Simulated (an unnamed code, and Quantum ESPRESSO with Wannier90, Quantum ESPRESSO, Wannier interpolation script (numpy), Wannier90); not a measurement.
**Do two codes agree on the Hall response of 1T MoBr2 monolayer?**

The same cell of 1T MoBr2 monolayer goes through two programs. Which numbers are robust?

Calculated with the unnamed code, and Quantum ESPRESSO with Wannier90; PBE, plane waves, spinors with spin–orbit coupling; Wannier interpolation.

**1. Starting point**

The cell holds 3 atoms: 1 Mo and 2 Br. Its edges and angles: a = 3.759 Å, b = 3.759 Å, c = 16.160 Å, α = 90.0°, β = 90.0°, γ = 120.0°. own sheet built from covalent radii, 13 A of vacuum; start for a relaxation. Vacuum lies along c.

 

**2. Coarse relaxation**

The built sheet is only a guess, so atoms and in-plane cell are relaxed first, cheaply: no spin–orbit coupling and a coarse mesh. The height of the cell is held.

The input, input.yaml:

```yaml
crystal:
  lattice:
    - [3.75928, 0.0, 0.0]
    - [-1.87964, 3.255632, 0.0]
    - [0.0, 0.0, 16.16]
  atoms:
    - { symbol: Mo, position: [0.0, 0.0, 0.5], spin: 2.0 }
    - { symbol: Br, position: [0.33333333, 0.66666667, 0.59783434] }
    - { symbol: Br, position: [0.66666667, 0.33333333, 0.40216566] }
magnetization:
  spin_polarized: true
kpoints:
  mp_grid: { grid: [5, 5, 1] }
scf:
  occupations: { method: fermi_dirac, width: 0.05 }
  max_iter: 100
  lower_state_search: "off"
hamiltonian:
  xc: pbe
  pseudopotentials: { kind: paw, paw: { folder: soft_1 } }
relax:
  adjacent_minimum: "off"
  f_tol: 0.05
  max_steps: 40
  cell: { fix: [c, alpha, beta] }
```

Command:

```bash
> dft run input.yaml --threads 4 --pin off --max-ram 10240MiB --backend cpu --events-out ev --progress --plain --runs-dir out
```

Numbers of over 12 decimals in the logs are rounded to 6 here.

Log:

```text
Engine: dft, aarch64-unknown-linux-gnu
Pseudopotentials: kind: paw
Pseudopotential: Mo, paw, valence charge 14, recommended cutoff 420 eV (normal), soft_1/Mo.paw
Pseudopotential: Br, paw, valence charge 7, recommended cutoff 420 eV (normal), soft_1/Br.paw
Functional definition: PBE
  parameter kappa = 0.804
  parameter beta = 0.066725
[...]
F+E_penalty+E_count = -10522.54858060 eV   max|allowed force component| = 5.789e-3 eV/Å   (the final SCF, on the basis selected at the relaxed cell)
  cell:  # Å, volume = 194.8946 Å³
    - [3.731761, 0, 0]
    - [-1.865881, 3.231800, 0]
    - [0, 0, 16.16]
  atoms:
    - { symbol: Mo, position: [0, 0, 0.5] }
    - { symbol: Br, position: [0.333333, 0.666667, 0.594645] }
    - { symbol: Br, position: [0.666667, 0.333333, 0.405355] }
[key lines of the parts left out:]
SCF converged after 5 iterations
Magnetization: 1.9997 μB (14.9998 up, 13.0002 down)
Free energy (F): -10522.548581 eV
Fermi energy:    1.204180 eV
P = ⅓ Tr σ = 0.0054 GPa (0.054 kbar)
```

Run time: 3.7 s. Hardware: 4 threads of Arm Neoverse V2, shared host; peak memory 0.44 GiB.

The steps of the relaxation:

```csv
step,energy less that of the first step (eV),largest force component (eV/Å),pressure (GPa),volume (Å³)
1,0.0000,0.4422,-1.06,197.78
2,0.0118,0.6010,1.22,195.08
3,-0.0324,0.0435,-0.12,195.44
4,-0.0328,0.0057,0.01,194.89
5*,-0.0327,0.0058,0.01,194.89
```

Relaxation steps marked * repeat the geometry before them on a plane-wave basis chosen anew for their cell, so energy and pressure can jump there. Relaxation step 2 was tried and not accepted.

The run keeps the 12 symmetry operations that it works with, so distortions that break them were not tested.

```csv
cell as run,before,after,change
a (Å),3.759,3.732,-0.7 %
b (Å),3.759,3.732,-0.7 %
```

The atoms that moved most (Å, along periodic axes as changes of fractional coordinates times the final cell, across vacuum about the mean position):

```csv
atom,dx,dy,dz,length
Br3,0.000,0.000,0.052,0.052
Br2,0.000,0.000,-0.052,0.052
```

Final coordinates:

```xyz
3
Lattice="3.7318 0.0000 0.0000 -1.8659 3.2318 0.0000 0.0000 0.0000 16.1600" Properties=species:S:1:pos:R:3
Mo    0.0000    0.0000    8.0800
Br    0.0000    2.1545    9.6095
Br    1.8659    1.0773    6.5505
```

**3. Relaxation**

A finer mesh and a tighter force limit finish the relaxation; a new start also renews the basis for the changed cell.

input.yaml, the sections that differ from step 2:

```yaml
crystal:
  lattice:
    - [3.7317613087, 0.0, 0.0]
    - [-1.8658806544, 3.2318000942, 0.0]
    - [0.0, 0.0, 16.16]
  atoms:
    - { symbol: Mo, position: [0.0, 0.0, 0.5], spin: 2.0 }
    - { symbol: Br, position: [0.3333333333, 0.6666666667, 0.5946448037] }
    - { symbol: Br, position: [0.6666666667, 0.3333333333, 0.4053551963] }
kpoints:
  mp_grid: { grid: [7, 7, 1] }
relax:
  adjacent_minimum: "off"
  f_tol: 0.01
  max_steps: 60
  cell: { fix: [c, alpha, beta] }
# magnetization, scf, hamiltonian: as in step 2
```

Log:

```text
[...]
Crystal: 3 atoms, lattice volume = 194.895 Å³
Basis set: ecut = 420 eV, 3847 PW (Γ), exchange–correlation on 50×50×240 points (8 copies of the dense FFT grid, shifted against one another)
Bands: 19, of which v1, the nominal top of the filled ones, is band 14 counted from 1 (13 counted from 0)
Symmetry: 12 space group operations
[...]
P = ⅓ Tr σ = -0.0215 GPa (-0.215 kbar)
--- Relaxed structure (3 steps of the walk, 3 accepted, 1 SCFs on fresh bases) ---
[...]
cell:  # Å, volume = 193.4705 Å³
    - [3.718103, 2.8761788842386607e-11, 0]
    - [-1.859051, 3.219971, 0]
    - [0, 0, 16.16]
  atoms:
    - { symbol: Mo, position: [0, 0, 0.5] }
    - { symbol: Br, position: [0.333333, 0.666667, 0.595457] }
    - { symbol: Br, position: [0.666667, 0.333333, 0.404543] }
[key lines of the parts left out:]
SCF converged after 6 iterations
Magnetization: 1.9995 μB (14.9997 up, 13.0003 down)
Free energy (F): -10522.573577 eV
Fermi energy:    1.220818 eV
```

It took 3.7 s on 4 threads; peak memory 0.44 GiB; 13 s of CPU time.

Relaxation path:

```csv
step,energy less that of the first step (eV),largest force component (eV/Å),pressure (GPa),volume (Å³)
1,0.0000,0.0258,-0.01,194.89
2,-0.0005,0.0223,-0.07,193.90
3,-0.0006,0.0059,-0.02,193.47
4*,-0.0006,0.0058,-0.02,193.47
```

Relaxation steps marked * repeat the geometry before them on a plane-wave basis chosen anew for their cell, so energy and pressure can jump there.

The run keeps the 12 symmetry operations that it works with, so distortions that break them were not tested.

```csv
cell as run,before,after,change
a (Å),3.732,3.718,-0.4 %
b (Å),3.732,3.718,-0.4 %
```

The atoms that moved most (Å, along periodic axes as changes of fractional coordinates times the final cell, across vacuum about the mean position):

```csv
atom,dx,dy,dz,length
Br3,0.000,0.000,-0.013,0.013
Br2,0.000,0.000,0.013,0.013
```

The relaxed structure:

```xyz
3
Lattice="3.7181 0.0000 0.0000 -1.8591 3.2200 0.0000 0.0000 0.0000 16.1600" Properties=species:S:1:pos:R:3
Mo    0.0000    0.0000    8.0800
Br    0.0000    2.1466    9.6226
Br    1.8591    1.0733    6.5374
```

The relaxations use PAW potentials, the runs below norm-conserving ones.

**4. The state with spin–orbit coupling, the unnamed code**

Anomalous and spin Hall currents need spin–orbit coupling here, so the states are spinors from the start. The run fixes the density and the energy scale for the windows of the Wannier step. With the coupling on, the direction of the moments lowers the symmetry and decides which components may be finite. A path through the zone is solved too, as a test for the model.

Starting order: parallel moments, majority spin along (0.00, 0.00, 1.00).

The input, input.yaml:

```yaml
crystal:
  lattice:
    - [3.7181027072, 0.0, 0.0]
    - [-1.8590513536, 3.2199713983, 0.0]
    - [0.0, 0.0, 16.16]
  atoms:
    - { symbol: Mo, position: [0.0, 0.0, 0.5], spin: 2.0, spin_axis: [0.0, 0.0, 1.0] }
    - { symbol: Br, position: [0.3333333333, 0.6666666667, 0.5954574018] }
    - { symbol: Br, position: [0.6666666667, 0.3333333333, 0.4045425982] }
kpoints:
  mp_grid: { grid: [7, 7, 1] }
  band_path:
    path:
      - [0.0, 0.0, 0.0]
      - [0.5, 0.0, 0.0]
      - [0.3333333333, 0.3333333333, 0.0]
      - [0.0, 0.0, 0.0]
    npoints: 15
scf:
  occupations: { method: fermi_dirac, width: 0.05 }
  n_extra_bands: 10
  max_iter: 120
  lower_state_search: "off"
hamiltonian:
  xc: pbe
  pseudopotentials: { kind: nc_fr }
magnetization:
  noncollinear: true
  spin_orbit: true
basis:
  ecutwfc: 870.0
output:
  write_bands: true
  eigenvalues: true
checkpoint:
  write: ck
```

Log:

```text
Warning: basis.ecutwfc = 870 eV is below the records' recommended 1088.45545 eV, and the density's cutoff is lower with it unless basis.ecutrho_ratio is high enough to keep the records' density cutoff: compare with a run at a higher cutoff
[...]
Crystal: 3 atoms, lattice volume = 193.470 Å³
Basis set: ecut = 870 eV, 11231 PW (Γ)
[...]
k-point 0: bands = [... 24 lower, -0.3095, -0.3003, -0.0127, 0.9818, 0.9920, 1.3210, 2.2832, 2.4158, ... 6 higher]
  k-point 1: bands = [... 24 lower, -0.3515, 0.0407, 0.2788, 0.8976, 1.3508, 1.5851, 1.9283, 2.3202, ... 6 higher]
  k-point 2: bands = [... 24 lower, -0.6419, 0.4725, 0.5291, 0.6986, 1.9469, 2.0820, 2.1518, 2.4138, ... 6 higher]
  k-point 7: bands = [... 24 lower, 0.0861, 0.4229, 0.7427, 1.5462, 1.7062, 2.2688, 2.3180, 2.8034, ... 6 higher]
[key lines of the parts left out:]
SCF converged after 13 iterations
Magnetization: |M| = 1.9935 μB,  M = (+0.0000, +0.0000, +1.9935) μB
Free energy (F): -2768.704188 eV
Fermi energy:    1.266514 eV
```

Run time: 46 s. Hardware: 4 threads; peak memory 1.7 GiB; 3 min of CPU time.

This step gave:

```yaml
fermi_energy: 1.267 eV
magnetization: 1.994 μB
```

The run ends ferromagnetic, in the typed pattern.

The cutoff lies under the one recommended for these potentials, to save time; total energies need not be converged at it.

**5. Topological invariants**

The run restarts from the converged density, follows the filled states over planes of the zone, and reads parities where the symmetry of the state allows it.

input.yaml, the sections that differ from step 4:

```yaml
kpoints:
  mp_grid: { grid: [7, 7, 1] }
checkpoint:
  read: ck
output:
  topological_invariants: true
# crystal, scf, hamiltonian, magnetization, basis: as in step 4
```

Log:

```text
[...]
Crystal: 3 atoms, lattice volume = 193.470 Å³
Basis set: ecut = 870 eV, 11231 PW (Γ)
Bands: 38, of which v1, the nominal top of the filled ones, is band 28 counted from 1 (27 counted from 0)
Symmetry: 6 space group operations + 6 with time reversal
[...]
k-points: 8 of 49 (time reversal used)
[...]
smallest direct gap kept (no minimum is searched for): 0.0102 eV, known to 1.8e-4 eV, at k = (0.0000, 0.0000, 0.0000) in reciprocal vectors
  plane       C
  k3 = 0      –   in a cell that reaches it, or an image of one, bands 28 and 29 are not found separated: smallest gap kept 0.0102 eV, known to 1.8e-4 eV, at k = (0.0000, 0.0000, 0.0000) in reciprocal vectors
[key lines of the parts left out:]
Converged-ψ floor refinement (derivative, response, wavefunction or occupation consumer): ⟨swp⟩=8.9  Hψ=1217  notcnv=0
SCF converged after 3 iterations
Magnetization: |M| = 1.9935 μB,  M = (+0.0000, +0.0000, +1.9935) μB
Free energy (F): -2768.704188 eV
Fermi energy:    1.266513 eV
```

Elapsed: 40 s, on 4 threads; peak memory 3.3 GiB.

Planes of the zone:

```csv
normal,place,result
b3,centre,bands touch or are unresolved
```

The lowest 28 bands and the next ones touch, or come too close for this mesh to tell, so no index of the whole zone is read.

**6. The Wannier set**

Hall sums need up to millions of k-points, far too many to solve directly. Wannier functions carry the Hamiltonian from a coarse mesh to any point. States in the frozen window are kept exactly on the mesh, and the wide outer window gives the s and p orbitals states to project on.

Trial orbitals: Mo 5s, Mo 4d, Br 4s and Br 4p (28 spinor functions). The windows are counted from the Fermi energy of the run before: outer to 10.4 eV above it, frozen to 1.9 eV.

Edit input.yaml of step 5 so:

```diff
@@ -26,3 +26,12 @@
   read: ck
+  post_process_only: true
 output:
-  topological_invariants: true
+  wannier:
+    kmesh: [4, 4, 1]
+    projections:
+      - { species: Mo, l: s, shell: 5 }
+      - { species: Mo, l: d, shell: 4 }
+      - { species: Br, l: s, shell: 4 }
+      - { species: Br, l: p, shell: 4 }
+    seedname: w
+    disentanglement: { window: [-16.36, 11.63], frozen_window: [-16.36, 3.16] }
```

Log:

```text
[...]
Crystal: 3 atoms, lattice volume = 193.470 Å³
Basis set: ecut = 870 eV, 11231 PW (Γ)
Bands: 38, of which v1, the nominal top of the filled ones, is band 28 counted from 1 (27 counted from 0)
Symmetry: 6 space group operations + 6 with time reversal
[...]
k-points: 8 of 49 (time reversal used)
Projection manifold: j_resolved (fully-relativistic pseudo-atomic orbitals)
[...]
--- Band table (eV; the first three rows and the last of 8) ---
  k-point 0: bands = [... 24 lower, -0.3095, -0.3003, -0.0127, 0.9818, 0.9920, 1.3210, 2.2832, 2.4158, ... 6 higher]
  k-point 1: bands = [... 24 lower, -0.3515, 0.0407, 0.2788, 0.8976, 1.3508, 1.5851, 1.9283, 2.3202, ... 6 higher]
  k-point 2: bands = [... 24 lower, -0.6419, 0.4725, 0.5291, 0.6986, 1.9469, 2.0820, 2.1518, 2.4138, ... 6 higher]
  k-point 7: bands = [... 24 lower, 0.0861, 0.4229, 0.7427, 1.5462, 1.7062, 2.2688, 2.3180, 2.8034, ... 6 higher]
[key lines of the parts left out:]
Magnetization: |M| = 1.9935 μB,  M = (+0.0000, +0.0000, +1.9935) μB
Free energy (F): -2768.704188 eV
Fermi energy:    1.266514 eV
```

The job ended after 67 s (4 threads; peak memory 2 GiB).

The run warns that some states missed the solver's threshold; the test on the path below shows whether that reached the model.

The run wrote the overlaps, projections and energies for the next step.

**7. Sums over the zone**

Now the model is summed over the zone. Several meshes show the convergence; the finer ones use the symmetry of the state to skip equivalent points.

A script picks the subspace from the projections, lowers the spread by a short descent, and takes spin and orbital operators from the orthonormalised projections. Pairs of states closer than 0.02 eV are damped in the spin and orbital sums (the key broadening serves the optics alone). Meshes are rounded to multiples of the Wannier mesh, and the results are averaged over the point group, which imposes its zeros and equalities. The tops of the windows are set anew from the energies on the Wannier mesh. The cell holds 16.2 Å along the normal, vacuum included. Logs give S/cm of that cell; tables and results give the sheet's conductance, and components with a current or field along the normal have no meaning. The axis is that of the majority spin, which the programs print as a positive magnetization.

The input, berry.in:

```
seed = w
model = projections
fermi_energy = 1.26651
temperature = 100
threads = 4
electrons = 20
moments = 0.000 0.000 1.380  0.000 0.000 0.044  0.000 0.000 0.044
meshes = 52 52 1  108 108 1  164 164 1
reduce_mesh = true
outer_window = -16.36 11.39
frozen_window = -16.36 3.41
subspace_iterations = 15
spread_steps = 150
start = atomic
broadening = 0.1
plane = -0.5 -0.5 -0.0  1 0 0  0 1 0
plane_points = 61
node_window = 0.2
node_mesh = 14
tight_binding_limit = true
bands_file = bands.tsv
path = 0 0 0  0.5 -0 0  0.33333333 0.33333333 0  0 0 0
check_window = 1.5
```

Command:

```bash
> python berry.py berry.in
```

Log:

```text
Wannier interpolation of Berry-phase quantities

 bands 62, functions 28, k-points 16 (4 4 1), neighbours 8
 states in the outer window: 48 to 53; frozen: 25 to 27
 subspace: Omega_I = 35.6279 A^2 after 15 iterations; least singular value of the projections 3.68e-01; spread descent 150 steps; share on the trial orbitals 0.9880
 total spread 41.1907 A^2
   n      centre (A)                     spread (A^2)
   1    0.0000    0.0000    8.0800     3.6011
   2    0.0000    0.0000    8.0800     3.0725
   3    0.0000    0.0000    8.0800     1.3928
   4    0.0000    0.0000    8.0800     1.7823
   5    0.0000    0.0000    8.0800     1.4299
   6    0.0000    0.0000    8.0800     1.5401
[...]
sums are averaged over 12 operations of the point group (6 with time reversal)
 Fermi level of the model for 20 electrons at 100 K: 1.2769 eV (+10 meV from the typed one)

 bands on the path within 1.5 eV of the Fermi level: miss against the run's own, r.m.s. 17.2 meV, largest 85 meV (669 levels)
 model ready after 2 s

 anomalous Hall conductivity at the Fermi level (S/cm)
   mesh            T = 0: yz          zx          xy    |  T: yz          zx          xy       seconds   points summed
   52   52    1          0.0         0.0        76.9  |         0.0         0.0        79.8       0.9      2704
  108  108    1          0.0         0.0        78.2  |         0.0         0.0        78.9       0.4      1200
  164  164    1          0.0         0.0        74.7  |         0.0         0.0        79.3       0.9      2576
 mesh 52 52 1: spin Hall z:xy x:yz y:zx      34.6      -2.0      -1.2; orbital    -564.7    -107.6     508.8; Nernst   0.000   0.000   0.286
 mesh 108 108 1: spin Hall z:xy x:yz y:zx      34.3      -2.0      -1.2; orbital    -571.1    -107.5     518.5; Nernst   0.000   0.000   0.302
 mesh 164 164 1: spin Hall z:xy x:yz y:zx      34.5      -2.0      -1.2; orbital    -574.1    -107.5     522.1; Nernst   0.000   0.000   0.284
 without the off-diagonal position elements, mesh 108 108 1, at T:         0.0         0.0        79.4
 largest part removed by the averaging on the shifted mesh 52 52 1 (noise of model and mesh): ahc 0, shc 2, ohc 7

 at the Fermi level, T = 100 K: states below 20.000, density of states 1.030 /eV a cell
 anomalous Nernst conductivity yz zx xy (A/(m K)):     0.000     0.000     0.284
 plasma energies xx yy zz (eV):    1.936    1.936    0.000
 spin moment of the model (muB):    0.000    0.000    1.993
 orbital moment about the atoms (muB):   0.0000   0.0000   0.0167
 spin Hall conductivity ((hbar/e) S/cm); rows current, columns field
   x        -0.6        0.0        0.0
             0.0        0.6       -2.0
             0.0        1.2        0.0
   y         0.0        0.6        2.0
             0.6        0.0        0.0
            -1.2        0.0        0.0
   z         0.0       34.5        0.0
           -34.5        0.0        0.0
             0.0        0.0        0.0
 orbital (atom-centred) Hall conductivity ((hbar/e) S/cm); rows current, columns field
   x      -144.7        0.0        0.0
             0.0      144.7     -107.5
             0.0     -522.1        0.0
   y         0.0      144.7      107.5
           144.7        0.0        0.0
           522.1        0.0        0.0
   z         0.0     -574.1        0.0
           574.1        0.0        0.0
             0.0        0.0        0.0
[...]
curvature map on 61 x 61 points: largest |Omega| x y z (A^2)        0.4        0.4      128.4

 touching points of neighbouring bands within 0.2 eV: 0 found (0 s; the search isn't exhaustive)
    k (fractional)              lower band  E-EF (eV)  Chern number

 done after 7 s
```

Wall time 7 s (4 threads); peak memory 0.14 GiB; 14 s of CPU time.

The model follows the run's bands within 1.5 eV of the Fermi energy to 17 meV r.m.s. and 85 meV at worst, inside the 50 and 400 meV that were set as limits.

On the meshes from coarse to fine the Hall conductance at 100 K reads 0.333, 0.329 and 0.331 e²/h. The last step changes it by under 1 %, so at the Fermi energy the sum has settled for this model.

On the meshes from coarse to fine the spin Hall component z:xy at 100 K reads 0.144, 0.143 and 0.144 (hbar/e) e²/h. The last step changes it by under 1 %, so at the Fermi energy the sum has settled for this model.

T = 100 K, mesh [164, 164, 1]. Table of anomalous Hall conductivity, xy by shift of the Fermi energy, zero at the neutral filling:

```csv
shift of the Fermi energy (eV),"anomalous Hall conductivity, xy (e²/h)"
-1.50,-0.907
-1.40,-0.206
-1.35,-0.018
-1.25,0.08
-1.20,0.07
-1.10,-0.003
-1.00,-0.008
-0.95,0.022
-0.85,0.124
-0.75,0.468
-0.70,0.562
-0.60,0.48
-0.55,0.906
-0.45,-0.043
-0.35,-0.019
-0.30,-0.132
-0.20,0.159
-0.10,1.25
-0.05,0.703
0.00,0.331
0.05,0.149
0.10,0.04
0.20,-0.085
0.30,-0.177
0.35,-0.216
0.45,-0.251
0.55,0.013
0.60,-0.309
0.70,-0.7
0.75,-0.775
0.85,-0.65
0.95,-0.782
1.00,-0.297
1.10,-0.974
1.20,-0.091
1.25,-0.047
1.35,0.387
1.40,0.314
1.50,0.399
```

T = 100 K, mesh [164, 164, 1]. The spin Hall conductivity, z:xy by shift of the Fermi energy, zero at the neutral filling:

shift of the Fermi energy (eV), spin Hall conductivity, z:xy ((hbar/e) e²/h) and a bar from the least value:
```
    -1.50      0.342 ##############################
    -1.35      0.008 ####################
    -1.20     -0.038 ##################
    -1.05      0.008 ####################
    -0.95     -0.022 ###################
    -0.80     -0.115 ################
    -0.65     -0.614 
    -0.50     -0.249 ###########
    -0.35     -0.004 ###################
    -0.20      0.056 #####################
    -0.05      0.315 #############################
     0.00      0.144 ########################
     0.05      0.055 #####################
     0.20     -0.056 ##################
     0.35     -0.121 ###############
     0.50     -0.095 ################
     0.65     -0.485 ####
     0.80     -0.579 #
     0.95     -0.379 #######
     1.05     -0.232 ############
     1.20      0.151 ########################
     1.35     -0.021 ###################
     1.50     -0.097 ################
```

[end of part 1 of 2]

[Logs and program files are shortened in this print: banners, set-up blocks, solver, clock and traceback lines can be left out without a mark of their own.]

[Logs are printed without paths, hosts, clocks, repeated set-up lines and the standing remarks that a program may print on its own settings, such as how far it seeks lower states.]

[Hosts, paths, dates, database ids (printed as entryN), source tags and the programs' standing remarks are cut or masked in the printed files.]

[Where a cell is said to come from a database of computed structures, the database is the Materials Project.]

[Lattice constants of own cells that a recipe calls measured were typed without a cited source.]

[This study's Quantum ESPRESSO runs used version 7.5.]
